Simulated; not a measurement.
# The 1T-HfS2 bilayer (AA) between two gates, part 2 of 3

Aim: screening and gap of the neutral 1T-HfS2 bilayer (AA) between oppositely charged gates.

Plane-wave DFT, PBE-D3(BJ), built-in PAW (set soft_1); PAW set soft_1 (the session's first sound run).

So far. Step 2 (Relaxing the slab): The lattice constant a goes from 3.640 to 3.612 Å.

### 3. Gated layer, displacement field 0

The slab is cut off from its images along the normal. Two sheets of opposite charge stand for the gates, so the stack stays neutral in a displacement field; barriers ahead of the sheets keep electrons from leaking to them. The uncharged case sets the zero.

The cell differs from the one that the last finished run ended in (c 49.824 → 48.110 Å).

File input.yaml:

```yaml
crystal:
  lattice:
    - [3.6117701218, 0.0, 0.0]
    - [-1.8058850609, 3.1278846781, 0.0]
    - [0.0, 0.0, 48.1097687458]
  atoms:
    - { symbol: S, position: [0.6666666667, 0.3333333333, 0.4094802472] }
    - { symbol: Hf, position: [0.0, 0.0, 0.4397887068] }
    - { symbol: S, position: [0.3333333333, 0.6666666667, 0.4700328987] }
    - { symbol: S, position: [0.6666666667, 0.3333333333, 0.5299671013] }
    - { symbol: Hf, position: [0.0, 0.0, 0.5602112932] }
    - { symbol: S, position: [0.3333333333, 0.6666666667, 0.5905197528] }
  periodic: [true, true, false]
  symmetry: { detect: true }
kpoints:
  mp_grid: { grid: [24, 24, 1] }
  band_path:
    path: [[0, 0, 0], [0.5, 0, 0], [0.33333333, 0.33333333, 0], [0, 0, 0]]
    npoints: 16
hamiltonian:
  xc: pbe
  dispersion: d3bj
  pseudopotentials: { kind: paw, paw: { folder: soft_1 } }
scf:
  occupations: { method: fermi_dirac, width: 0.02585 }
  convergence: { dr2_threshold: 1.0e-10 }
output:
  forces: true
  eigenvalues: true
  dos: { projected: true, e_range: [-3, 3], de: 0.01 }
  write_potential: true
  write_density: true
  volumetric_format: npy
  elf: true
external_charges:
  - { charge: 0, barrier: 10, axis: 3, height: 31.91, sigma: 0.25 }
  - { charge: 0, barrier: 10, axis: 3, height: 16.2, sigma: 0.25 }
```

Command:

```
$ dft run input.yaml --threads 4 --pin off --max-ram 8192MiB --backend cpu --events-out ev --progress --plain --runs-dir out
```

Numbers of over 12 decimals in the logs are rounded to 6 here.

The program printed:

```text
[...]
Crystal: 6 atoms, lattice volume = 543.506 Å³
Basis set: ecut = 420 eV, 10481 PW (Γ), exchange–correlation on 50×50×648 points (8 copies of the dense FFT grid, shifted against one another)
Bands: 46, of which v1, the nominal top of the filled ones, is band 38 counted from 1 (37 counted from 0)
Symmetry: 6 space group operations
k-points: 61 of 576 (time reversal used)
[...]
SCF iter   1: F=—  HF=-35065.447382 eV  |F-HF|=—  |Δ(HF+E_count)|=         —  Δρ=2.61e-2  dr2=5.92e0  ethr=3.10e-3  ⟨swp⟩=17.1  Hψ=21520  notcnv=0  defer=2
[...]
SCF iter  15: F=-35063.717624 eV  HF=-35063.717624 eV  |F-HF|=2.18e-10  |Δ(HF+E_count)|=  1.67e-10  Δρ=7.08e-8  dr2=2.88e-11  ethr=1.00e-12  ⟨swp⟩=9.8  Hψ=23661  notcnv=0
SCF 1 converged in 15 iterations: F = -35063.717624 eV  dr2 = 2.88e-11
[...]
NSCF: frozen V_eff on 49 k-points
SCF converged after 15 iterations
Free energy (F): -35063.717624 eV
[...]
Internal energy: -35063.717624 eV  (E = F + TS)
E sigma→0 (E₀):  -35063.717624 eV
Fermi energy:    -5.750139 eV
[...]
--- Forces (eV/Å), atoms and charges each counted from 1 ---
  atom   1  S      0.00000000     0.00000000     0.00421961
  atom   2  Hf    -0.00000000    -0.00000000     0.00187168
  atom   3  S     -0.00000000    -0.00000000     0.00053431
  atom   4  S      0.00000000     0.00000000    -0.00053327
  atom   5  Hf     0.00000000     0.00000000    -0.00187441
  atom   6  S     -0.00000000    -0.00000000    -0.00421478
  external charge   1     0.00000000     0.00000000     0.00382385
  external charge   2     0.00000000     0.00000000    -0.00382662
  max |Σ_I F_I| component, the external charges' with the atoms': 3.75e-7 eV/Å
--- Band table (eV; the first three rows and the last of 61) ---
  k-point 0: bands = [... 34 lower, -6.3833, -6.3833, -6.2988, -6.2988, -4.2825, -4.2825, -4.2556, -4.2556, ... 4 higher]
  k-point 1: bands = [... 34 lower, -6.5123, -6.4426, -6.4421, -6.3530, -4.2649, -4.2345, -4.2135, -4.1846, ... 4 higher]
  k-point 2: bands = [... 34 lower, -6.8145, -6.5937, -6.5748, -6.4947, -4.2630, -4.2301, -4.0281, -4.0002, ... 4 higher]
  k-point 60: bands = [... 34 lower, -8.3357, -8.1445, -8.1445, -8.0129, -3.5515, -3.4441, -2.8298, -2.8298, ... 4 higher]
```

Wall time 64 s (4 threads of Intel Xeon Platinum 8375C at 2.90GHz (Ice Lake), shared host); peak memory 1.8 GiB.

This step gave:

* gap on the k-mesh: 1.126 eV
* gap along the path: 1.126 eV
* smallest direct gap along the path: 2.008 eV
* gap, the smaller of path and mesh: 1.126 eV
* potential beyond the upper barrier and gate, less the barrier, from the Fermi level: 5.750 eV

Running mean over a fixed 2.5 Å (it still follows the layers) of the planar mean; beyond a gate it holds the 10 eV model barrier. Electron's electrostatic potential energy less the Fermi level against z:

```
z (Å)  electron's electrostatic potential energy less the Fermi level (eV)
    4                                                                 15.8
    6                                                                 15.8
    8                                                                 15.8
   10                                                                 15.8
   12                                                                 15.8
   14                                                                 15.8
   16                                                                 11.5
   18                                                                 4.52
   20                                                                -5.31
   22                                                                -6.76
   24                                                                 1.21
   26                                                                -6.34
   28                                                                -5.85
   30                                                                 4.13
   32                                                                 11.1
   34                                                                 15.8
   36                                                                 15.8
   38                                                                 15.8
   40                                                                 15.8
   42                                                                 15.8
   44                                                                 15.8
```

The density of states has structure finer than the step of the table below, so its rows give means over 0.1 eV, whole bins alone (the curve runs from -3 to 2.56 eV). Peaks (eV: height): -2.94: 19.8, -2.71: 14.6, -2.47: 7.22, -1.63: 8.43, -1.27: 7.58, -0.79: 9.57, 1.53: 5.99.

Table of density of states by energy, zero at the Fermi level of the run, which the smearing sets inside the gap; means over each step:

```
energy (eV)  density of states (states/eV a cell)
       -2.9                                  10.6
       -2.8                                  8.41
       -2.7                                  10.7
       -2.6                                  3.99
       -2.5                                  5.00
       -2.4                                  4.09
       -2.3                                  2.89
       -2.2                                  4.80
       -2.1                                  6.22
       -2.0                                  5.02
       -1.9                                  5.44
       -1.8                                  6.35
       -1.7                                  6.65
       -1.6                                  7.53
       -1.5                                  4.34
       -1.4                                  4.84
       -1.3                                  4.81
       -1.2                                  3.29
       -1.1                                  2.16
       -1.0                                  2.06
       -0.9                                  2.24
       -0.8                                  3.38
       -0.7                                 0.810
       -0.6                                 0.258
       -0.5                               0.00163
       -0.4                                     0
       -0.3                                     0
       -0.2                                     0
       -0.1                                     0
        0.0                                     0
        0.1                                     0
        0.2                                     0
        0.3                                     0
        0.4                                     0
        0.5                                     0
        0.6                                 0.590
        0.7                                  1.89
        0.8                                  2.17
        0.9                                  2.28
        1.0                                  2.39
        1.1                                  2.50
        1.2                                  2.66
        1.3                                  2.87
        1.4                                  3.19
        1.5                                  4.93
        1.6                                  4.37
        1.7                                  3.74
        1.8                                  3.19
        1.9                                  2.80
        2.0                                  3.14
        2.1                                  2.88
        2.2                                  2.99
        2.3                                  2.37
        2.4                                  2.66
        2.5                                  2.81
```

Projected DOS per atom over height of the atomic layer and energy from the Fermi level. Layers: S Hf S S Hf S from below.

Ten even steps from '_' (0.00 states/eV) to '@' (1.89 states/eV), each cell a mean:
```
__++____++__
__++____++__
__++____++__
__##____##__
__%%____%%__
__++____++__
__==____==__
__::____::__
____________
____________
____________
____________
____________
--__::::__--
::__::::__::
++__++++__++
##..####..##
**..****..**
**..++++..**
--..====..--
##--****--##
@@##@@@@##@@
```
Columns: height of the atomic layer (Å) from 19.7 to 28.4 (not evenly spaced); rows upwards: energy from the Fermi level (eV) from -2.98 to 2.57.

The electronic bands at the labelled points (eV, zero at the Fermi level of the run, which the smearing sets inside the gap):

```
  point  band 35  band 36  band 37  band 38  band 39  band 40  band 41  band 42
      Γ    -0.63    -0.63    -0.55    -0.55     1.47     1.47     1.49     1.49
halfway    -1.55    -1.43    -1.33    -0.98     1.03     1.07     2.75     2.79
      M    -2.20    -1.72    -1.61    -1.56     0.58     0.65     3.60     3.61
halfway    -2.65    -2.41    -2.10    -1.83     1.41     1.56     3.34     3.36
      K    -2.59    -2.39    -2.39    -2.26     2.20     2.31     2.92     2.92
halfway    -2.19    -2.16    -1.27    -1.14     1.74     1.85     1.99     2.17
      Γ    -0.63    -0.63    -0.55    -0.55     1.47     1.47     1.49     1.49
```

Electrostatic potential energy in the ca plane at fractional y = 0.000, with atoms of Hf within 0.2 Å of it. With pseudopotentials it is smooth inside the atoms' cores, unlike the true potential.

Ten even steps from '0' (-38 eV) to '9' (10 eV), each cell a mean:
```
99999999999877777777640010046777777764001014
99999999999877777777653001356777777765300135
99999999999877777777665444566777777766544456
99999999999877777776666666666677777666666666
99999999999877777776666666666677777666666666
99999999999877777777666656666777777666665666
99999999999877777777664323566777777766432356
99999999999877777777651000256777777765100025
99999999999877777777640020046777777764002004
```
Columns run along c (16.0 Å, from fractional 0.26 to 0.59 of the cell; values clipped at the 3rd and 97th percentile), rows up along a (3.6 Å). Atoms in or near the plane, at fractional coordinates: Hf at (0.44, 0.00), Hf at (0.56, 0.00).

Valence density in the ca plane at fractional y = 0.000, with atoms of Hf within 0.2 Å of it. It is the smooth field of the valence electrons, not physical close to the nuclei.

Ten steps, logarithmic in the rise over the least value, from '0' (0 e/Å³) to '9' (46 e/Å³), each cell a mean:
```
00000000000000000000013797310000000001479731
00000000000000000000001343100000000000144310
00000000000000000000011111110000000001111111
00000000000000000001110000111100000111000011
00000000000000000001111000111100000111100011
00000000000000000000110000111000000011000011
00000000000000000000001222100000000000122210
00000000000000000000002575200000000001267520
00000000000000000000014898410000000001489841
```
Columns run along c (16.0 Å, from fractional 0.26 to 0.59 of the cell), rows up along a (3.6 Å). Atoms in or near the plane, at fractional coordinates: Hf at (0.44, 0.00), Hf at (0.56, 0.00).

ELF in the ca plane at fractional y = 0.000, with atoms of Hf within 0.2 Å of it. It is the smooth field of the valence electrons, not physical close to the nuclei.

Values, 5 rows by 16 columns, each cell a mean:
```
0.00 0.00 0.00 0.00 0.00 0.01 0.08 0.16 0.64 0.52 0.15 0.03 0.09 0.19 0.73 0.39
0.00 0.00 0.00 0.00 0.00 0.07 0.44 0.64 0.25 0.32 0.65 0.18 0.41 0.58 0.21 0.40
0.00 0.00 0.00 0.00 0.00 0.13 0.61 0.77 0.38 0.50 0.77 0.25 0.53 0.75 0.30 0.61
0.00 0.00 0.00 0.00 0.00 0.04 0.33 0.51 0.29 0.30 0.53 0.13 0.32 0.46 0.29 0.33
0.00 0.00 0.00 0.00 0.00 0.00 0.04 0.11 0.73 0.59 0.09 0.02 0.05 0.17 0.80 0.44
```
Columns run along c (16.0 Å, from fractional 0.26 to 0.59 of the cell), rows up along a (3.6 Å). Atoms in or near the plane, at fractional coordinates: Hf at (0.44, 0.00), Hf at (0.56, 0.00).

The gap, the smaller of path and mesh, is 1.126 eV.

### 4. Gated layer, displacement field 0.905 V/nm

input.yaml: that of step 3 with these lines changed.

```diff
@@ -29,3 +29,2 @@
   eigenvalues: true
-  dos: { projected: true, e_range: [-3, 3], de: 0.01 }
   write_potential: true
@@ -33,5 +32,6 @@
   volumetric_format: npy
-  elf: true
 external_charges:
   - { charge: 0, barrier: 10, axis: 3, height: 31.91, sigma: 0.25 }
+  - { charge: -0.005649, axis: 3, height: 33.41, sigma: 0.5 }
   - { charge: 0, barrier: 10, axis: 3, height: 16.2, sigma: 0.25 }
+  - { charge: 0.005649, axis: 3, height: 14.7, sigma: 0.5 }
```

The program printed:

```text
[...]
Crystal: 6 atoms, lattice volume = 543.506 Å³
Basis set: ecut = 420 eV, 10481 PW (Γ), exchange–correlation on 50×50×648 points (8 copies of the dense FFT grid, shifted against one another)
Bands: 46, of which v1, the nominal top of the filled ones, is band 38 counted from 1 (37 counted from 0)
Symmetry: 6 space group operations
k-points: 61 of 576 (time reversal used)
[...]
SCF iter   1: F=—  HF=-35065.445287 eV  |F-HF|=—  |Δ(HF+E_count)|=         —  Δρ=2.61e-2  dr2=5.92e0  ethr=3.10e-3  ⟨swp⟩=17.1  Hψ=21675  notcnv=0
[...]
SCF iter  17: F=-35063.715402 eV  HF=-35063.715402 eV  |F-HF|=2.91e-11  |Δ(HF+E_count)|=  1.46e-11  Δρ=2.85e-8  dr2=8.04e-12  ethr=1.00e-12  ⟨swp⟩=10.1  Hψ=20558  notcnv=0
SCF 1 converged in 17 iterations: F = -35063.715402 eV  dr2 = 8.04e-12
[...]
SCF converged after 17 iterations
Free energy (F): -35063.715402 eV
[...]
Internal energy: -35063.715402 eV  (E = F + TS)
E sigma→0 (E₀):  -35063.715402 eV
Fermi energy:    -5.750938 eV
[...]
--- Forces (eV/Å), atoms and charges each counted from 1 ---
  atom   1  S      0.00000000     0.00000000    -0.01410316
  atom   2  Hf     0.00000000    -0.00000000     0.03626343
  atom   3  S     -0.00000000    -0.00000000    -0.01534764
  atom   4  S      0.00000000     0.00000000    -0.01688566
  atom   5  Hf     0.00000000     0.00000000     0.03262057
  atom   6  S     -0.00000000    -0.00000000    -0.02210725
  external charge   1     0.00000000     0.00000000     0.00361238
  external charge   2     0.00000000     0.00000000    -0.00025565
  external charge   3     0.00000000     0.00000000    -0.00405236
  external charge   4     0.00000000     0.00000000     0.00025547
  max |Σ_I F_I| component, the external charges' with the atoms': 1.14e-7 eV/Å
--- Band table (eV; the first three rows and the last of 61) ---
  k-point 0: bands = [... 34 lower, -6.4051, -6.4051, -6.2778, -6.2778, -4.3183, -4.3183, -4.2205, -4.2205, ... 4 higher]
  k-point 1: bands = [... 34 lower, -6.5337, -6.4635, -6.4199, -6.3329, -4.2995, -4.2486, -4.2006, -4.1502, ... 4 higher]
  k-point 2: bands = [... 34 lower, -6.7994, -6.6132, -6.5721, -6.4759, -4.2967, -4.1970, -4.0636, -3.9654, ... 4 higher]
  k-point 60: bands = [... 34 lower, -8.3371, -8.1488, -8.1198, -8.0063, -3.5696, -3.4267, -2.8468, -2.8327, ... 4 higher]
```

It took 65 s on 4 threads; peak memory 1.6 GiB.

Numbers from this step:

| Item | Value |
| --- | --- |
| gap on the k-mesh | 1.082 eV |
| gap along the path | 1.082 eV |
| smallest direct gap along the path | 1.959 eV |
| gap, the smaller of path and mesh | 1.082 eV |
| potential beyond the upper barrier and gate, less the barrier, from the Fermi level | 6.170 eV |

The electronic bands at the labelled points (eV, zero at the Fermi level of the run, which the smearing sets inside the gap):

```
  point  band 35  band 36  band 37  band 38  band 39  band 40  band 41  band 42
      Γ    -0.65    -0.65    -0.53    -0.53     1.43     1.43     1.53     1.53
halfway    -1.57    -1.41    -1.34    -0.97     1.00     1.10     2.72     2.82
      M    -2.20    -1.73    -1.61    -1.55     0.56     0.68     3.56     3.65
halfway    -2.66    -2.40    -2.11    -1.82     1.39     1.57     3.30     3.34
      K    -2.59    -2.40    -2.37    -2.26     2.18     2.32     2.90     2.92
halfway    -2.22    -2.13    -1.28    -1.12     1.72     1.86     1.99     2.19
      Γ    -0.65    -0.65    -0.53    -0.53     1.43     1.43     1.53     1.53
```

The gap, the smaller of path and mesh, is 1.082 eV.

### 5. Gated layer, displacement field 1.81 V/nm

input.yaml: that of step 4 with these lines changed.

```diff
@@ -34,4 +34,4 @@
   - { charge: 0, barrier: 10, axis: 3, height: 31.91, sigma: 0.25 }
-  - { charge: -0.005649, axis: 3, height: 33.41, sigma: 0.5 }
+  - { charge: -0.011297, axis: 3, height: 33.41, sigma: 0.5 }
   - { charge: 0, barrier: 10, axis: 3, height: 16.2, sigma: 0.25 }
-  - { charge: 0.005649, axis: 3, height: 14.7, sigma: 0.5 }
+  - { charge: 0.011297, axis: 3, height: 14.7, sigma: 0.5 }
```

The program printed:

```text
[...]
Crystal: 6 atoms, lattice volume = 543.506 Å³
Basis set: ecut = 420 eV, 10481 PW (Γ), exchange–correlation on 50×50×648 points (8 copies of the dense FFT grid, shifted against one another)
Bands: 46, of which v1, the nominal top of the filled ones, is band 38 counted from 1 (37 counted from 0)
Symmetry: 6 space group operations
k-points: 61 of 576 (time reversal used)
[...]
--- Band table (eV; the first three rows and the last of 61) ---
  k-point 0: bands = [... 34 lower, -6.4465, -6.4465, -6.2385, -6.2385, -4.3653, -4.3653, -4.1755, -4.1755, ... 4 higher]
  k-point 1: bands = [... 34 lower, -6.5697, -6.5043, -6.3803, -6.2942, -4.3463, -4.2955, -4.1559, -4.1053, ... 4 higher]
  k-point 2: bands = [... 34 lower, -6.7671, -6.6528, -6.5641, -6.4385, -4.3434, -4.1524, -4.1106, -3.9205, ... 4 higher]
  k-point 60: bands = [... 34 lower, -8.3523, -8.1369, -8.0804, -7.9883, -3.6075, -3.3909, -2.8771, -2.8548, ... 4 higher]
[key lines of the parts left out:]
SCF converged after 15 iterations
Free energy (F): -35063.708738 eV
Fermi energy:    -5.752255 eV
```

The job ended after 59 s (4 threads; peak memory 1.6 GiB; 3.9 min of CPU time).

The gap, the smaller of path and mesh, is 1.001 eV.

[end of part 2 of 3]

[Logs are printed without paths, hosts, clocks, repeated set-up lines and the standing remarks that a program may print on its own settings, such as how far it seeks lower states.]

[Hosts, paths, dates, database ids (printed as entryN), source tags and the programs' standing remarks are cut or masked in the printed files.]

[Maps of the electrostatic potential energy from the program leave out the sawtooth potential of an applied field or a dipole correction, so their vacuum need not be flat; planar profiles and work functions include it.]
